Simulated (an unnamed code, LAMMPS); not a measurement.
# Glassy 84SiO2-16BaO (mol %) (71 atoms): where an added charge goes, part 2 of 5

Aim: add and remove one electron in glassy 84SiO2-16BaO (mol %) (71 atoms), with atoms held and relaxed, and read trapping energy and localisation.

unnamed code; Kohn-Sham DFT, PBE, PAW (set soft_1), plane waves.

The cell: 21 Si, 4 Ba and 46 O. The quench rate of 200 K/ps far exceeds what a furnace or splat quench reaches. The starting topology of bonds comes from the classical model. Only the Γ point is sampled, in a cell whose shortest periodic width is 10 Å. No spin–orbit coupling is included.

So far. Step 2 (Single point at the start): The r.m.s. force at the start is 1.1 eV/Å. Step 3 (Relaxation): The relaxation converged after 16 steps, 4.70 eV below its start, with a largest force component of 0.041 eV/Å.

### 4. Single point at the relaxed geometry

One more single point at the end of the walk gives the fuller output and checks the residual forces.

The input, input.yaml:

```yaml
crystal:
  lattice:
    - [9.98014, 0.0, 0.0]
    - [0.0, 9.98014, 0.0]
    - [0.0, 0.0, 9.98014]
  atoms:
    - { symbol: Si, position: [0.76258, 0.93789, 0.55266] }
    - { symbol: Si, position: [0.08641, 0.58838, 0.72094] }
    - { symbol: Si, position: [0.31353, 0.83004, 0.47902] }
    - { symbol: Si, position: [0.59208, 0.18942, 0.5473] }
    - { symbol: Si, position: [0.871, 0.04087, 0.31303] }
    - { symbol: Si, position: [0.89309, 0.69067, 0.93091] }
    [... 59 atom lines left out ...]
    - { symbol: O, position: [0.03253, 0.69206, 0.83843] }
    - { symbol: O, position: [0.66421, 0.82245, 0.61645] }
    - { symbol: O, position: [0.16209, 0.86043, 0.53221] }
    - { symbol: O, position: [0.57502, 0.62674, 0.37454] }
    - { symbol: O, position: [0.62131, 0.54307, 0.11265] }
    - { symbol: O, position: [0.23967, 0.25345, 0.76571] }
kpoints:
  mp_grid: { grid: [1, 1, 1] }
hamiltonian:
  xc: pbe
  pseudopotentials: { kind: paw, paw: { folder: soft_1 } }
scf:
  occupations: { method: fixed }
output:
  forces: true
  stress: true
  populations: true
  dos:
    method: { smearing: { sigma: 0.1 } }
    de: 0.1
    projected: { site_lists: { Ba: [Ba], O: [O], Si: [Si] } }
  eigenvalues: true
  write_density: true
  write_potential: true
  volumetric_format: npy
```

Run with:

```sh
$ dft run input.yaml --threads 4 --pin off --max-ram 8192MiB --backend cpu --events-out ev --progress --plain --runs-dir out
```

Numbers of over 12 decimals in the logs are rounded to 6 here.

The program printed:

```text
[...]
Crystal: 71 atoms, lattice volume = 994.054 Å³
Basis set: ecut = 420 eV, 19549 PW (Γ), exchange–correlation on 144×144×144 points (8 copies of the dense FFT grid, shifted against one another)
Bands: 271, of which v1, the nominal top of the filled ones, is band 200 counted from 1 (199 counted from 0)
Symmetry: 1 space group operations
[...]
k-points: 1
[...]
SCF iter   1: F=—  HF=-63375.416681 eV  |F-HF|=—  |Δ(HF+E_count)|=         —  Δρ=1.01e-1  dr2=1.32e2  ethr=3.10e-3  ⟨swp⟩=7.0  Hψ=991  notcnv=0  defer=68
[...]
SCF iter  13: F=-63333.471783 eV  HF=-63333.471783 eV  |F-HF|=5.85e-9  |Δ(HF+E_count)|=   3.79e-8  Δρ=9.69e-7  dr2=1.12e-8  ethr=2.50e-11  ⟨swp⟩=27.0  Hψ=3125  notcnv=0
SCF 1 converged in 13 iterations: F = -63333.471783 eV  dr2 = 1.12e-8
[...]
SCF converged after 13 iterations
Free energy (F): -63333.471783 eV
[...]
Internal energy: -63333.471783 eV  (E = F + TS)
E sigma→0 (E₀):  -63333.471783 eV
Fermi energy:    4.770402 eV
[...]
--- Forces (eV/Å), atoms counted from 1 ---
  atom   1  Si     0.00195726     0.01146138    -0.00485419
  atom   2  Si     0.00444031    -0.00304993     0.00738227
  atom   3  Si     0.00706327    -0.01523711    -0.00444987
  atom   4  Si     0.00633076    -0.00316311    -0.02152226
  atom   5  Si     0.00258026    -0.00480385     0.00950789
  atom   6  Si    -0.02902909    -0.01598383    -0.00337659
  atom   7  Si     0.00857872     0.00179564     0.00438806
  atom   8  Si    -0.00395634     0.02233801    -0.00814566
  atom   9  Si    -0.00432803     0.00289646     0.00850066
  atom  10  Si    -0.01390125     0.00075709    -0.02407230
  atom  11  Si    -0.00773604     0.01009362     0.00064043
  atom  12  Si     0.01417227     0.00470403     0.00046197
  atom  13  Si     0.00889156    -0.00047347    -0.00547427
  atom  14  Si     0.00020899     0.00194162     0.00624684
[...]
atom  70  O      0.00552722     0.00835175     0.00771311
  atom  71  O     -0.00582326    -0.00305754     0.00520471
  max |Σ_I F_I| component: 2.58e-5 eV/Å
--- Stress (GPa, compression-positive) ---
        0.561440       0.097949       0.973859
        0.097950       0.725304      -0.473658
        0.973861      -0.473659      -0.372822
  P = ⅓ Tr σ = 0.3046 GPa (3.046 kbar)
--- Band table (eV) ---
[...]
--- Löwdin populations: 71 sites ---
  site symbol       q [e]
     0     Si      2.2956
     1     Si      2.3177
     2     Si      2.3004
[...]
70      O      6.7741
  spilling = 0.013801 (of n_electrons = 400.000000)
```

The job ended after 9.4 s (4 threads of Intel Xeon Platinum 8375C at 2.90GHz (Ice Lake), shared host; peak memory 1.4 GiB; 33 s of CPU time).

The run gave:

| Item | Value |
| --- | --- |
| free energy | -63333.4718 eV |
| free energy per atom | -892.0207 eV/atom |
| SCF cycles | 13 |
| pressure | 0.3046 GPa |
| r.m.s. force component | 0.0098 eV/Å |
| longest force | 0.04474 eV/Å |
| Fermi energy | 4.77 eV |
| gap (highest filled to lowest empty level) | 3.422 eV |
| spilling of the projection | 0.0138 |

Löwdin charges by element (they lack the spilled electrons, 0.078 e an atom on average):

```
element  coordination  atoms  mean charge (e)  spread   least    most
     Ba           all      4             1.86  0.0027    1.85    1.86
      O           all     46           -0.799  0.0775  -0.999  -0.735
     Si           all     21             1.66   0.042    1.56    1.70
```

States in the cell by windows of 1 eV, zero at the Fermi level; the larger projections on atomic orbitals stand beside the total:

```
from (eV)  to (eV)  total   O p  Si p  O s  Ba p
      -18      -17   11.0   0.2   1.4  8.6   0.2
      -17      -16    5.9   0.1   0.8  4.6   0.1
      -16      -12    0.0   0.0   0.0  0.0   0.0
      -12      -11   11.9   0.6   0.1  0.1  11.1
      -11      -10   16.2   3.3   0.3  0.2  10.9
      -10       -9   11.2   6.9   0.6  0.6   0.4
       -9       -8   15.0  10.1   1.7  0.8   0.1
       -8       -7   16.7  12.3   2.9  0.4   0.1
       -7       -6   26.1  20.0   5.2  0.3   0.1
       -6       -5   15.6  12.3   2.0  0.8   0.0
       -5       -4   43.0  36.5   3.1  1.8   0.2
       -4       -3   48.3  43.9   1.9  1.1   0.2
       -3       -2   52.7  49.6   1.1  0.6   0.2
       -2       -1   32.9  31.0   0.6  0.2   0.2
       -1        0    9.4   8.7   0.3  0.1   0.1
        0        1    0.9   0.8   0.0  0.0   0.0
        1        3    0.0   0.0   0.0  0.0   0.0
        3        4    2.0   0.0   0.1  0.5   0.0
        4        5    4.8   0.3   0.7  0.3   0.0
```

With fixed occupations the program's Fermi level is the highest filled level; weight inside the gap is the broadening of levels at its edges.

Between -26 and -18 eV lie 79 more states.

The levels nearest the highest filled one (over half full), pooled over k-points and spins:

```
level less the highest filled one (eV)  occupation
                                 -1.01           2
                                -0.945           2
                                -0.550           2
                                -0.342           2
                                 -0.31           2
                                     0           2
                                  3.42           0
                                  4.53           0
                                  4.96           0
                                  4.99           0
                                  5.14           0
                                  5.32           0
```

Valence density in the ac plane at fractional y = 0.543, with atoms of Si and Ba and O within 0.2 Å of it. It is the smooth field of the valence electrons, not physical close to the nuclei.

Ten steps, logarithmic in the rise over the least value, from '0' (0.0 e/Å³) to '9' (6.6 e/Å³), each cell a mean:
```
0000001234321000011112332110
0000001234321100000135654210
1100001123332210000247885311
1211111123333310000247885311
2332223333333321000135654211
3433345654333321000123332112
3433457764334432112344421112
3333456753346764224666642112
3332234432358996335655653112
3321111111358996335655663223
3321000001246764224666653112
2210000012234443213455431011
0000000012322233221222210000
0000000113333344432100111000
0111000012343344542100122110
2344310011233334432101233211
3678631001111123321101222212
4799741000011112222100111112
4799741000111122343210000112
3466421000111124676421000011
1222210001111135899631000111
1110000001111135899631001122
1000000011111124676421001111
0000000122210001233211111111
```
Columns run along a (10.0 Å), rows up along c (10.0 Å). Atoms in or near the plane, at fractional coordinates: Si at (0.44, 0.45), Ba at (0.74, 0.61), O at (0.10, 0.25), O at (0.48, 0.62), O at (0.62, 0.11).

Electrostatic potential energy in the ac plane at fractional y = 0.543, with atoms of Si and Ba and O within 0.2 Å of it. With pseudopotentials it is smooth inside the atoms' cores, unlike the true potential.

Ten even steps from '_' (-33 eV) to '@' (11 eV), each cell a mean:
```
@@@@@@@@@@@@@@@@@@@@@@@@@@@@@@@@@@@@@@@@@@@@@@@@@@@@@@@@
@@@@@@@@@@@@@@@@@@@@@@@@@@@@@@@@@@@@@@@@@@%%####%%@@@@@@
@@@@@@@@@@@@@@@@@@%%######%%@@@@@@@@@@@@@@==..::##@@@@@@
@@%%%%%%%%@@@@@@%%**--::==##%%@@@@@@@@@@@@==..::##@@@@@@
%%**++**##%%@@%%##--______++%%@@@@@@@@@@@@%%**##@@@@@@@@
**::....++####**##--______++%%@@@@@@@@%%%%%%%%@@@@@@@@%%
++..____--**--::++**----==##%%@@@@%%%%**++++**%%%%@@%%%%
**--....++##++==##%%%%##++==++%%@@%%**::____::++##%%%%%%
%%##****##%%@@@@@@@@@@##..__..**%%##--________::##%%@@%%
%%%%%%%%@@@@@@@@@@@@@@##..____**%%##--________::**%%@@@@
@@@@@@@@@@@@@@@@@@@@%%##++--++%%%%%%++..______==##%%@@@@
@@@@@@@@@@@@@@@@@@%%++::..::**%%%%%%##++====++##%%@@@@@@
@@@@@@@@@@@@@@@@@@##::..==..--##%%@@%%%%%%##%%%%@@@@@@@@
@@@@@@@@@@@@@@@@@@%%--..--..--##%%@@@@@@@@@@@@@@@@@@@@@@
@@@@@@@@@@@@@@@@@@%%##==::--##%%%%@@@@@@@@@@@@@@@@@@@@@@
@@@@@@@@@@@@@@@@@@@@@@%%##%%%%@@@@@@@@@@@@@@@@@@@@@@@@@@
%%**----##@@@@@@@@@@@@@@@@@@@@@@@@@@@@@@@@@@@@@@@@@@@@@@
%%::____--@@@@@@@@@@@@@@@@@@@@%%%%@@@@@@@@@@@@@@@@@@@@%%
%%==____==@@@@@@@@@@@@%%%%%%%%%%%%%%@@@@@@@@@@@@@@@@@@@@
@@%%****%%@@@@@@@@%%%%%%%%%%%%%%**==**@@@@@@@@@@@@@@@@@@
@@@@@@@@@@@@@@@@@@%%%%%%%%%%@@##::__..**@@@@@@@@@@@@@@@@
@@@@@@@@@@@@@@@@@@@@%%%%%%@@@@%%::____**@@@@@@@@@@@@@@@@
@@@@@@@@@@@@@@@@@@@@@@@@@@@@@@@@##==**@@@@@@@@@@@@@@@@@@
@@@@@@@@@@@@@@@@@@@@@@@@@@@@@@@@@@@@@@@@@@@@@@@@@@@@@@@@
```
Columns run along a (10.0 Å; values clipped at the 3rd and 97th percentile), rows up along c (10.0 Å). Atoms in or near the plane, at fractional coordinates: Si at (0.44, 0.45), Ba at (0.74, 0.61), O at (0.10, 0.25), O at (0.48, 0.62), O at (0.62, 0.11).

Filled and empty levels are parted by 3.42 eV (at Γ alone); a semilocal functional tends to put such gaps too low. In a disordered cell it changes from sample to sample, and tail or defect levels can set it. Mean Löwdin charges: Ba +1.86, O -0.80, Si +1.66 e (they miss 1.4 % of the electrons, so they add up to more than the cell's charge).

### 5. An extra electron, atoms held

The electron count changes by one with the atoms held: a vertical process, on a uniform background, with spin and a narrow Fermi–Dirac smearing. Its energy against the neutral cell hangs on the program's zero of potential.

input.yaml, the sections that differ from step 4:

```yaml
crystal:
  lattice:
    - [9.98014, 0.0, 0.0]
    - [0.0, 9.98014, 0.0]
    - [0.0, 0.0, 9.98014]
  atoms:
    [... the 71 atom lines of step 4 ...]
total_charge: -1
scf:
  occupations: { method: fermi_dirac, width: 0.01 }
  lower_state_search: "off"
magnetization:
  spin_polarized: true
  initial_magnetization: 1
# kpoints, hamiltonian, output: as in step 4
```

The program printed:

```text
[...]
Crystal: 71 atoms, lattice volume = 994.054 Å³
Basis set: ecut = 420 eV, 19549 PW (Γ), exchange–correlation on 144×144×144 points (8 copies of the dense FFT grid, shifted against one another)
Bands: 272, of which v1, the nominal top of the filled ones, is band 201 counted from 1 (200 counted from 0)
Symmetry: 1 space group operations
[...]
k-points: 1
[...]
Starting moments: Σ|m| = 1 μB on 71 of 71 sites
[...]
SCF iter   1: F=—  HF=-63367.095689 eV  |F-HF|=—  |Δ(HF+E_count)|=         —  Δρ=4.88e-2 (↑4.82e-2 ↓4.88e-2)  dr2=1.35e2  dr2_m=6.72e-2  M=1.000 μB ∫|m|=1.040 μB  β_m=1.00  ethr=3.10e-3  ⟨swp⟩=10.0  Hψ=3058  notcnv=0  defer=118
[...]
spin=Collinear: Resta preconditioning applied to the charge; magnetization (m = ρ↑ − ρ↓) channel mixes plain (no charge-response kernel on spin).
SCF iter   2: F=—  HF=-63341.815724 eV  |F-HF|=—  |Δ(HF+E_count)|=         —  Δρ=2.60e-2 (↑2.59e-2 ↓2.60e-2)  dr2=5.44e1  dr2_m=6.58e-3  M=1.000 μB ∫|m|=1.070 μB  β_m=0.30  ethr=3.10e-3  ⟨swp⟩=3.0  Hψ=1033  notcnv=0  defer=134
[...]
SCF iter   8: F=—  HF=-63325.304911 eV  |F-HF|=—  |Δ(HF+E_count)|=   1.31e-2  Δρ=6.06e-4 (↑6.06e-4 ↓5.61e-4)  dr2=4.77e-3  dr2_m=2.01e-3  M=0.979 μB ∫|m|=1.014 μB  β_m=0.30  ethr=4.07e-6  ⟨swp⟩=5.0  Hψ=846  notcnv=0  defer=130
[...]
spin-set hold released at iteration 8 (site moments contracting): the magnetisation degrees of freedom join the quasi-Newton model from the next iteration; the mixer history was flushed
SCF iter   9: F=—  HF=-63325.309413 eV  |F-HF|=—  |Δ(HF+E_count)|=   4.50e-3  Δρ=4.53e-4 (↑4.53e-4 ↓4.12e-4)  dr2=3.06e-3  dr2_m=1.09e-3  M=0.978 μB ∫|m|=1.013 μB  β_m=0.65  ethr=1.19e-6  ⟨swp⟩=3.0  Hψ=829  notcnv=0  defer=130
[...]
SCF iter  16: F=-63325.318881 eV  HF=-63325.318881 eV  |F-HF|=1.97e-8  |Δ(HF+E_count)|=   1.06e-7  Δρ=1.08e-6 (↑1.08e-6 ↓1.06e-6)  dr2=4.27e-8  dr2_m=1.71e-10  M=0.958 μB ∫|m|=0.994 μB  ethr=2.49e-11  ⟨swp⟩=29.5  Hψ=6265  notcnv=0
SCF 1 converged in 16 iterations: F = -63325.318881 eV  dr2 = 4.27e-8
[...]
SCF converged after 16 iterations
Magnetization: 0.9582 μB (200.9791 up, 200.0209 down)
Absolute magnetization: 0.9949 μB (∫|ρ↑−ρ↓|, with the PAW one-centre terms)
[...]
Per-site moments (μB) at R_I (Å): [(0.00259342, 0.671033), (0.00255056, 0.663424), (0.000584397, 0.662621), (0.00236544, 0.663109), (0.00180899, 0.653698), [...]
Free energy (F): -63325.318881 eV
[...]
Internal energy: -63325.316850 eV  (E = F + TS)
E sigma→0 (E₀):  -63325.317866 eV
Entropy (-TS):   -0.002030 eV (-0.029 meV/atom)
Fermi energy:    8.138802 eV
[...]
--- Forces (eV/Å), atoms counted from 1 ---
  atom   1  Si     0.07593707     0.03697154     0.09224122
  atom   2  Si    -0.02941926    -0.06197372     0.08003846
  atom   3  Si    -0.01826436    -0.01879491     0.05293181
  atom   4  Si     0.13327762     0.13293780     0.33037587
  atom   5  Si     0.02682467    -0.08523828    -0.02501378
  atom   6  Si    -0.03431534    -0.01757349    -0.03806610
  atom   7  Si     0.05644587     0.05826942    -0.02302938
  atom   8  Si     0.10771229     0.08911623     0.09164536
  atom   9  Si    -0.00417815     0.08986886    -0.12548051
  atom  10  Si     0.15161654    -0.03060875     0.07413565
  atom  11  Si    -0.03916548     0.03474472     0.14889828
  atom  12  Si    -0.27087200    -0.09208190    -0.04211522
  atom  13  Si     0.00169524     0.18546673     0.01977362
  atom  14  Si    -0.08124011     0.06466375    -0.13077093
[...]
atom  70  O     -0.04242439     0.04194019     0.03002250
  atom  71  O     -0.14191721    -0.00971521    -0.10326050
  max |Σ_I F_I| component: 6.63e-5 eV/Å
--- Stress (GPa, compression-positive) ---
        1.032440       0.029254       0.952694
        0.029254       1.145228      -0.418921
        0.952695      -0.418922       0.055869
  P = ⅓ Tr σ = 0.7445 GPa (7.445 kbar)
--- Band table (eV) ---
[...]
--- Löwdin populations: 71 sites ---
  site symbol       q [e]    m [muB]
     0     Si      2.3150     0.0185
     1     Si      2.3329     0.0123
     2     Si      2.3100     0.0060
[...]
70      O      6.7785     0.0055
  spilling = 0.014000 (of n_electrons = 401.000000)
```

Run time: 22 s. Hardware: 4 threads; peak memory 1.9 GiB; 82 s of CPU time.

An extra electron, atoms held: the energy stands 8.15 eV above that of the reference, with a moment of 0.96 μB.

The levels nearest the highest filled one (over half full), pooled over k-points and spins:

```
level less the highest filled one (eV)  occupation
                                 -3.76           1
                                 -3.41           1
                                 -3.41           1
                                     0       0.979
                                0.0769       0.021
                                  1.04           0
                                  1.24           0
                                  1.53           0
```

Spin density in the ac plane at fractional y = 0.543, with atoms of Si and Ba and O within 0.2 Å of it.

Ten even steps from '_' (-0.70 × 1e-3 e/Å³) to '@' (8.39 × 1e-3 e/Å³), each cell a mean:
```
::................______..............________....::::::
::::::................................______....__..::::
::::::::::........::::--::::::..........____::::__......
::::----::......::--========--::::::::....____..____....
::--====::........------====--::::::::::..________......
::::::--::__....__::::::------::::::::::::..______......
::........__::::__..::::..........::::::..________......
::::::::..__....____..__..::..__......____..::..____....
..::----::..__________..++%%::________..::--++==..____..
__....::......________..----________..--::--==--________
____..................______________..----::::..__..____
..................................____________..........
............................::....______......::........
......................__........______..................
..............................________..................
....________..................______..........__........
....::..____....................__............____......
__--@@==____............................................
__--@@++____......................____..................
..__....__....................__......____..............
............................____..++==..__..............
......................______________..____....::::::....
....................______________________....::::::::..
..................________..........________....::::::::
```
Columns run along a (10.0 Å), rows up along c (10.0 Å). Atoms in or near the plane, at fractional coordinates: Si at (0.44, 0.45), Ba at (0.74, 0.61), O at (0.10, 0.25), O at (0.48, 0.62), O at (0.62, 0.11).

(Continued in part 3 of 5.)

[Logs are printed without paths, hosts, clocks, repeated set-up lines and the standing remarks that a program may print on its own settings, such as how far it seeks lower states.]

[Hosts, paths, dates, database ids (printed as entryN), source tags and the programs' standing remarks are cut or masked in the printed files.]
